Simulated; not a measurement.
# 1T-NiS2 monolayer in a perpendicular field, part 2 of 2

What dipole does a perpendicular field induce in the 1T-NiS2 monolayer, and does the gap follow? A positive field points along +c.

Plane-wave DFT, PBE-D3(BJ), built-in PAW (set soft_1); PAW set soft_1.

So far. Step 2 (Relaxing the slab): The lattice constant a goes from 3.350 to 3.316 Å.

**3. Single point, field 0**

A sawtooth potential applies the field, turning back in the middle of the vacuum. With the dipole correction the typed value is the field outside the slab. The induced dipole is small, so the SCF threshold is tight.

The cell differs from the one that the last finished run ended in (c 35.037 → 20.359 Å).

File input.yaml:

```yaml
crystal:
  lattice:
    - [3.3160955008, 0.0, 0.0]
    - [-1.6580477504, 2.8718229451, 0.0]
    - [0.0, 0.0, 20.3590777741]
  atoms:
    - { symbol: S, position: [0.6666666667, 0.3333333333, 0.4420632457] }
    - { symbol: Ni, position: [0.0, 0.0, 0.5] }
    - { symbol: S, position: [0.3333333333, 0.6666666667, 0.5579367543] }
kpoints:
  mp_grid: { grid: [18, 18, 1] }
  band_path:
    path: [[0, 0, 0], [0.5, 0, 0], [0.33333333, 0.33333333, 0], [0, 0, 0]]
    npoints: 16
hamiltonian:
  xc: pbe
  dispersion: d3bj
  pseudopotentials: { kind: paw, paw: { folder: soft_1 } }
scf:
  occupations: { method: fermi_dirac, width: 0.02585 }
  convergence: { dr2_threshold: 1.0e-10 }
efield:
  axis: 3
  dipole_correction: true
  ramp_position: 0.97
  ramp_width: 0.06
  amplitude: 0
output:
  dos: { projected: true, e_range: [-6, 5] }
  write_potential: true
  write_density: true
  volumetric_format: npy
  elf: true
```

Command:

```console
$ dft run input.yaml --threads 2 --pin off --max-ram 3072MiB --backend cpu --events-out ev --progress --plain --runs-dir out
```

Numbers of over 12 decimals in the logs are rounded to 6 here.

Log:

```text
[...]
Crystal: 3 atoms, lattice volume = 193.884 Å³
Basis set: ecut = 420 eV, 3861 PW (Γ)
Bands: 19, of which v1, the nominal top of the filled ones, is band 15 counted from 1 (14 counted from 0)
Symmetry: 6 space group operations
k-points: 37 of 324 (time reversal used)
[...]
SCF iter   1: F=—  HF=-7645.729301 eV  |F-HF|=—  |Δ(HF+E_count)|=         —  Δρ=3.49e-2  dr2=2.92e0  ethr=3.10e-3  p=0.000 e·Å  D=2.36e-14 V/Å  ΔV_dip=-0.00 eV  dr2_dipole=5.11e-12  V_vac-E_F(+/−)=6.74/6.74 eV  ⟨swp⟩=11.6  Hψ=5566  notcnv=0
efield: sawtooth ramp at fractional position 0.9700 (set: `efield.ramp_position`, or a place that a band, a saddle search or an elastic batch's reference lends), width 0.0600; the density the first Hamiltonian is built on has a dipole p = 0.000 e·Å; the dipole correction subtracts the counter field D = 2.36e-14 V/Å, which shifts the + side's vacuum level by -0.00 eV against the − side's; the planar-averaged density in the ramp window peaks in size at 5.8e-6 e/Å³
[...]
SCF iter   2: F=—  HF=-7649.219871 eV  |F-HF|=—  |Δ(HF+E_count)|=    3.49e0  Δρ=1.60e-1  dr2=4.12e1  ethr=3.10e-3  p=0.000 e·Å  D=1.54e-6 V/Å  ΔV_dip=-0.00 eV  dr2_dipole=8.97e-10  V_vac-E_F(+/−)=3.06/3.06 eV  ⟨swp⟩=4.8  Hψ=2220  notcnv=0  recentre
[...]
SCF iter  17: F=-7645.268729 eV  HF=-7645.268729 eV  |F-HF|=4.55e-12  |Δ(HF+E_count)|=  1.82e-12  Δρ=2.95e-8  dr2=2.29e-12  ethr=1.00e-12  p=-0.000 e·Å  D=-8.57e-8 V/Å  ΔV_dip=0.00 eV  dr2_dipole=3.03e-13  V_vac-E_F(+/−)=5.48/5.48 eV  ⟨swp⟩=3.8  Hψ=2038  notcnv=0
SCF 1 converged in 17 iterations: F = -7645.268729 eV  dr2 = 2.29e-12
[...]
NSCF: frozen V_eff on 49 k-points
efield: sawtooth ramp at fractional position 0.9700 (kept from the solve that this one continues, or follows in the run), width 0.0600; the density the first Hamiltonian is built on has a dipole p = -0.000 e·Å; the dipole correction subtracts the counter field D = -8.57e-8 V/Å, which shifts the + side's vacuum level by +0.00 eV against the − side's; the planar-averaged density in the ramp window peaks in size at 8.4e-6 e/Å³
WARN: The output density's exchange-correlation potential varies sharply where the density is thin. Do not read a vacuum level from v_tot or v_xc, or from such a field of the output density. On a cell that repeats whose density bears no net charge and no dipole along the vacuum's axis use v_es (v_loc + v_h of the components); under efield.dipole_correction with no amplitude use v_es + v_field, which holds any externa [...]
SCF converged after 17 iterations
Free energy (F): -7645.268729 eV
[...]
Internal energy: -7645.268728 eV  (E = F + TS)
E sigma→0 (E₀):  -7645.268728 eV
Entropy (-TS):   -0.000001 eV (-0.000 meV/atom)
Fermi energy:    -1.792992 eV
Dipole field:    D = 0.000001 V/Å  (p = 0.000001 e·Å, saw-weighted, corrected)
Work function:   Φ+ = 5.4806 eV   Φ− = 5.4806 eV
Levels:          The Fermi level and band energies are counted from a zero that moves with the ramp; work functions are not
[...]
--- Band table (eV; the first three rows and the last of 37) ---
  k-point 0: bands = [... 11 lower, -3.4669, -2.8986, -2.0420, -2.0420, -0.1673, -0.1673, 3.0937, 3.2776]
  k-point 1: bands = [... 11 lower, -3.5087, -2.8368, -2.1860, -2.0791, -0.3445, -0.1958, 3.1568, 3.3388]
  k-point 2: bands = [... 11 lower, -3.6445, -2.6890, -2.4979, -2.1953, -0.7757, -0.2619, 3.3347, 3.4973]
  k-point 36: bands = [... 11 lower, -5.0936, -4.3438, -3.5195, -3.5195, -1.2346, -1.2346, 4.8795, 6.5780]
```

The job ended after 26 s (2 threads of Arm Neoverse N1, shared host; peak memory 0.47 GiB; 51 s of CPU time).

Reading the cycles: dr2 is the Hartree energy of the density residual (eV), the measure of convergence; HF is the Harris–Foulkes estimate of the energy, which meets the free energy F at convergence.

Numbers from this step:

| Item | Value |
| --- | --- |
| dipole along the normal | 7.14e-7 e·Å |
| gap along the path | 0.5255 eV |
| smallest direct gap along the path | 0.9997 eV |
| ionisation energy, upper face | 5.730 eV |
| electron affinity, upper face | 5.204 eV |
| gap, the smaller of path and mesh | 0.5255 eV |

Running mean over a fixed 2.7 Å (it still follows the layers) of the planar mean; the ramp of the sawtooth is left out. Table of electron's electrostatic potential energy less the Fermi level by z:

```
z (Å)  electron's electrostatic potential energy less the Fermi level (eV)
  3.0                                                                 5.48
  3.5                                                                 5.48
  4.0                                                                 5.48
  4.5                                                                 5.48
  5.0                                                                 5.48
  5.5                                                                 5.47
  6.0                                                                 5.44
  6.5                                                                 5.32
  7.0                                                                 4.72
  7.5                                                                 2.83
  8.0                                                                0.274
  8.5                                                                -2.25
  9.0                                                                -4.18
  9.5                                                                -6.19
 10.0                                                                -7.43
 10.5                                                                -7.26
 11.0                                                                -5.61
 11.5                                                                -3.66
 12.0                                                                -1.60
 12.5                                                                 1.02
 13.0                                                                 3.49
 13.5                                                                 4.99
 14.0                                                                 5.38
 14.5                                                                 5.46
 15.0                                                                 5.48
 15.5                                                                 5.48
 16.0                                                                 5.48
 16.5                                                                 5.48
 17.0                                                                 5.48
 17.5                                                                 5.48
```

The density of states has structure finer than the step of the table below, so its rows give means over 0.2 eV, whole bins alone (the curve runs from -6 to 2.27 eV). Peaks (eV: height): -5.42: 7.03, -5.09: 7.24, -3.93: 10.6, -2.44: 8.45, -2.36: 11.4, -2.00: 6.92, 1.03: 9.44.

The density of states by energy, zero at the Fermi level of the run, which the smearing sets inside the gap; means over each step:

```
energy (eV)  density of states (states/eV a cell)
       -5.8                                  1.31
       -5.6                                  1.10
       -5.4                                  3.61
       -5.2                                  4.66
       -5.0                                  3.84
       -4.8                                  2.72
       -4.6                                  2.69
       -4.4                                  4.83
       -4.2                                  2.38
       -4.0                                  5.14
       -3.8                                  2.47
       -3.6                                  2.78
       -3.4                                  2.49
       -3.2                                  2.59
       -3.0                                  3.09
       -2.8                                  1.84
       -2.6                                  1.84
       -2.4                                  8.11
       -2.2                                  3.35
       -2.0                                  4.94
       -1.8                                  3.68
       -1.6                                  3.57
       -1.4                                  2.78
       -1.2                                  2.40
       -1.0                                  2.81
       -0.8                                  2.12
       -0.6                                  1.60
       -0.4                                 0.683
       -0.2                                 0.134
        0.0                                     0
        0.2                                0.0974
        0.4                                  3.32
        0.6                                  3.36
        0.8                                  2.49
        1.0                                  5.18
        1.2                                  2.48
        1.4                                  2.73
        1.6                                 0.507
        1.8                                     0
```

Projected DOS per atom over height of the atomic layer and energy from the Fermi level. Layers: S Ni S from below.

Ten even steps from '_' (0.00 states/eV) to '@' (4.67 states/eV), each cell a mean:
```
______
______
......
::::::
::::::
______
______
..__..
......
..::..
..==..
..++..
..@@..
__::__
..--..
..--..
::--::
..==..
..::..
--::--
......
..__..
```
Columns: height of the atomic layer (Å) from 9 to 11.4; rows upwards: energy from the Fermi level (eV) from -5.96 to 2.23.

The electronic bands at the labelled points (eV, zero at the Fermi level of the run, which the smearing sets inside the gap):

```
  point  band 12  band 13  band 14  band 15  band 16  band 17  band 18  band 19
      Γ    -1.67    -1.11    -0.25    -0.25     1.63     1.63     4.89     5.07
halfway    -2.30    -1.46    -1.04    -0.86     0.33     1.41     5.72     6.03
      M    -2.44    -2.43    -2.18    -2.12     1.05     1.41     5.04     6.67
halfway    -2.73    -2.45    -1.91    -1.70     0.67     0.96     6.10     7.81
      K    -3.30    -2.55    -1.73    -1.73     0.56     0.56     6.67     8.37
halfway    -2.33    -1.60    -1.54    -0.70     0.58     0.84     6.18     6.29
      Γ    -1.67    -1.11    -0.25    -0.25     1.63     1.63     4.89     5.07
```

Electrostatic potential energy in the ca plane at fractional y = 0.000, with atoms of Ni within 0.2 Å of it. With pseudopotentials it is smooth inside the atoms' cores, unlike the true potential.

Values in eV, 5 rows by 16 columns, each cell a mean:
```
  4   4   4   4   4   4   3  -1 -12 -11   2   3   4   4   4   4
  4   4   4   4   4   4   2  -3  -6  -4  -1   3   4   4   4   4
  4   4   4   4   4   4   2  -6  -2  -4  -3   3   4   4   4   4
  4   4   4   4   4   4   3  -1  -9  -6   0   3   4   4   4   4
  4   4   4   4   4   4   3  -2  -9 -11   2   3   4   4   4   4
```
Columns run along c (16.0 Å, from fractional 0.08 to 0.86 of the cell; values clipped at the 3rd and 97th percentile), rows up along a (3.3 Å). Atoms in or near the plane, at fractional coordinates: Ni at (0.50, 0.00).

Valence density in the ca plane at fractional y = 0.000, with atoms of Ni within 0.2 Å of it. It is the smooth field of the valence electrons, not physical close to the nuclei.

Ten steps, logarithmic in the rise over the least value, from '0' (0 e/Å³) to '9' (45 e/Å³), each cell a mean:
```
00000000000000000000014885200000000000000000
00000000000000000000012442100000000000000000
00000000000000000000111111110000000000000000
00000000000000000001111101111000000000000000
00000000000000000001111001111000000000000000
00000000000000000000111111111000000000000000
00000000000000000000011221110000000000000000
00000000000000000000013664100000000000000000
00000000000000000000015996200000000000000000
```
Columns run along c (16.0 Å, from fractional 0.08 to 0.86 of the cell), rows up along a (3.3 Å). Atoms in or near the plane, at fractional coordinates: Ni at (0.50, 0.00).

ELF in the ca plane at fractional y = 0.000, with atoms of Ni within 0.2 Å of it. It is the smooth field of the valence electrons, not physical close to the nuclei.

Ten even steps from '0' (0.00) to '9' (0.95), each cell a mean:
```
00000000000000000000112784111000000000000000
00000000000000000012321221232100000000000000
00000000000000001245663213566431000000000000
00000000000000002467775224777753100000000000
00000000000000012577775324777763100000000000
00000000000000001356765224677642000000000000
00000000000000000124442122354310000000000000
00000000000000000001212452121000000000000000
00000000000000000000113895210000000000000000
```
Columns run along c (16.0 Å, from fractional 0.08 to 0.86 of the cell), rows up along a (3.3 Å). Atoms in or near the plane, at fractional coordinates: Ni at (0.50, 0.00).

The gap is 0.53 eV, with the valence edge 5.73 eV and the conduction edge 5.20 eV under the upper vacuum level.

**4. Atoms held, field 0.1 V/Å**

Edit input.yaml of step 3 so:

```diff
@@ -24,7 +24,6 @@
   dipole_correction: true
-  ramp_position: 0.97
-  ramp_width: 0.06
-  amplitude: 0
+  ramp_position: 0.9386
+  ramp_width: 0.1228
+  amplitude: 0.1
 output:
-  dos: { projected: true, e_range: [-6, 5] }
   write_potential: true
@@ -32,2 +31 @@
   volumetric_format: npy
-  elf: true
```

Log:

```text
[...]
Crystal: 3 atoms, lattice volume = 193.884 Å³
Basis set: ecut = 420 eV, 3861 PW (Γ)
Bands: 19, of which v1, the nominal top of the filled ones, is band 15 counted from 1 (14 counted from 0)
Symmetry: 6 space group operations
k-points: 37 of 324 (time reversal used)
[...]
--- Band table (eV; the first three rows and the last of 37) ---
  k-point 0: bands = [... 11 lower, -3.4676, -2.8990, -2.0425, -2.0425, -0.1678, -0.1678, 2.9270, 3.4094]
  k-point 1: bands = [... 11 lower, -3.5093, -2.8372, -2.1865, -2.0796, -0.3449, -0.1963, 2.9866, 3.4760]
  k-point 2: bands = [... 11 lower, -3.6451, -2.6896, -2.4983, -2.1958, -0.7762, -0.2624, 3.1562, 3.6454]
  k-point 36: bands = [... 11 lower, -5.0941, -4.3443, -3.5222, -3.5178, -1.2357, -1.2344, 4.8785, 6.5496]
[key lines of the parts left out:]
SCF converged after 14 iterations
Free energy (F): -7645.269912 eV
Fermi energy:    -1.793486 eV
Dipole field:    D = 0.022084 V/Å  (p = 0.023663 e·Å, saw-weighted, corrected)
```

The job ended after 24 s (2 threads; peak memory 0.44 GiB; 47 s of CPU time).

The dipole is 0.0237 e·Å, and the gap 0.526 eV.

**5. Atoms held, field -0.1 V/Å**

Edit input.yaml of step 4 so:

```diff
@@ -26,3 +26,3 @@
   ramp_width: 0.1228
-  amplitude: 0.1
+  amplitude: -0.1
 output:
```

Log:

```text
[...]
Crystal: 3 atoms, lattice volume = 193.884 Å³
Basis set: ecut = 420 eV, 3861 PW (Γ)
Bands: 19, of which v1, the nominal top of the filled ones, is band 15 counted from 1 (14 counted from 0)
Symmetry: 6 space group operations
k-points: 37 of 324 (time reversal used)
[...]
--- Band table (eV; the first three rows and the last of 37) ---
  k-point 0: bands = [... 11 lower, -3.4676, -2.8990, -2.0425, -2.0425, -0.1678, -0.1678, 2.9270, 3.4094]
  k-point 1: bands = [... 11 lower, -3.5093, -2.8372, -2.1865, -2.0796, -0.3450, -0.1963, 2.9866, 3.4760]
  k-point 2: bands = [... 11 lower, -3.6451, -2.6896, -2.4983, -2.1958, -0.7762, -0.2624, 3.1562, 3.6454]
  k-point 36: bands = [... 11 lower, -5.0941, -4.3443, -3.5222, -3.5178, -1.2357, -1.2344, 4.8785, 6.5496]
[key lines of the parts left out:]
SCF converged after 14 iterations
Free energy (F): -7645.269912 eV
Fermi energy:    -1.793486 eV
Dipole field:    D = -0.022082 V/Å  (p = -0.023660 e·Å, saw-weighted, corrected)
```

It took 24 s on 2 threads; peak memory 0.43 GiB.

The dipole is -0.0237 e·Å, and the gap 0.526 eV.

**6. Response, atoms held**

This step: plane-wave DFT, PBE-D3(BJ), built-in PAW (set soft_1); response to a field along the normal, atoms held; PAW set soft_1.

The dipoles give the slope, and the difference of two potentials shows where the field is screened.

Numbers from this step:

```
equivalent conductor thickness p/(ε₀AE) : 4.496 Å
distance between the outer atoms        : 2.359 Å
```

Table of dipole of the cell by applied field:

```
applied field (V/Å)  dipole of the cell (e·Å)
            -0.1000                   -0.0237
             0.0000                    7.1e-7
             0.1000                    0.0237
```

Local field over the applied field, running mean. From the potentials at -0.1 and 0.1 V/Å; running mean over 2.5 Å. Table of local field over applied field by z:

z (Å), local field over applied field and a bar:
```
      4.5      0.999 ##############################
      5.0      0.996 ##############################
      5.5      0.988 ##############################
      6.0      0.967 #############################
      6.5      0.917 ###########################
      7.0      0.814 ########################
      7.5      0.659 ####################
      8.0      0.482 ##############
      8.5      0.305 #########
      9.0      0.156 ####
      9.5      0.061 #
     10.0      0.023 
     10.5      0.029 
     11.0      0.081 ##
     11.5      0.194 #####
     12.0      0.353 ##########
     12.5      0.533 ################
     13.0      0.706 #####################
     13.5      0.849 #########################
     14.0      0.936 ############################
     14.5      0.975 #############################
     15.0      0.991 ##############################
     15.5      0.997 ##############################
     16.0      0.999 ##############################
```

Electrons, planar mean, per unit field. Induced electron density against z:

```
z (Å)  induced electron density (e/Å³ per V/Å)
 4.10                                   2.4e-6
 4.52                                   6.2e-6
 4.95                                   1.6e-5
 5.37                                   4.1e-5
 5.80                                   1.0e-4
 6.22                                   2.4e-4
 6.64                                   5.4e-4
 7.07                                  0.00117
 7.49                                  0.00230
 7.92                                  0.00348
 8.34                                  0.00291
 8.77                                  0.00112
 9.19                                   9.8e-4
 9.61                                   1.2e-4
10.04                                  -3.5e-5
10.32                                   3.5e-5
10.75                                  -1.2e-4
11.17                                  -9.8e-4
11.59                                 -0.00112
12.02                                 -0.00291
12.44                                 -0.00348
12.87                                 -0.00230
13.29                                 -0.00117
13.71                                  -5.4e-4
14.14                                  -2.4e-4
14.56                                  -1.0e-4
14.99                                  -4.1e-5
15.41                                  -1.6e-5
15.83                                  -6.2e-6
16.26                                  -2.4e-6
```

The smaller of the gaps on the path and on the k-mesh, counted as 0 under 0.03 eV. The gap stays at 0.525 eV for applied field from -0.1 to 0.1 V/Å.

By hand: between -0.1 and 0.1 V/Å the dipole changes by 0.04732 e·Å, a slope of 0.2366 e·Å²/V. A perfect conductor of thickness t has p = ε₀AEt, so t = 180.95 × 0.2366 / 9.523 = 4.50 Å (e/ε₀ = 180.95 V·Å, A in Å²).

The induced dipole is that of a conductor 4.50 Å thick.

**7. What came out**

* gap without field: 0.526 eV
* ionisation energy, upper face: 5.73 eV
* electron affinity, upper face: 5.20 eV
* equivalent conductor thickness, atoms held: 4.50 Å

What this shows: The induced dipole equals that of a perfect conductor 4.50 Å thick, while the outer atoms lie 2.36 Å apart; an out-of-plane ε follows only once a thickness t is chosen, by 1 − 1/ε = 4.50 Å / t. The gap stays within 0.01 eV of 0.53 eV over the fields run, up to 0.1 V/Å in size. Semilocal functionals give gaps that are too small, and excitons are not included. The main runs have no spin polarisation; a magnetic state could lie lower and would change these results.

[Logs are printed without paths, hosts, clocks, repeated set-up lines and the standing remarks that a program may print on its own settings, such as how far it seeks lower states.]

[Hosts, paths, dates, database ids (printed as entryN), source tags and the programs' standing remarks are cut or masked in the printed files.]

[Maps of the electrostatic potential energy from the program leave out the sawtooth potential of an applied field or a dipole correction, so their vacuum need not be flat; planar profiles and work functions include it.]

[The density of states shown here was stored with 400 of the rows of the run's finer table, so its peaks can read low, often by over a quarter, or be missed, and its means over a window can be off by a tenth or more.]
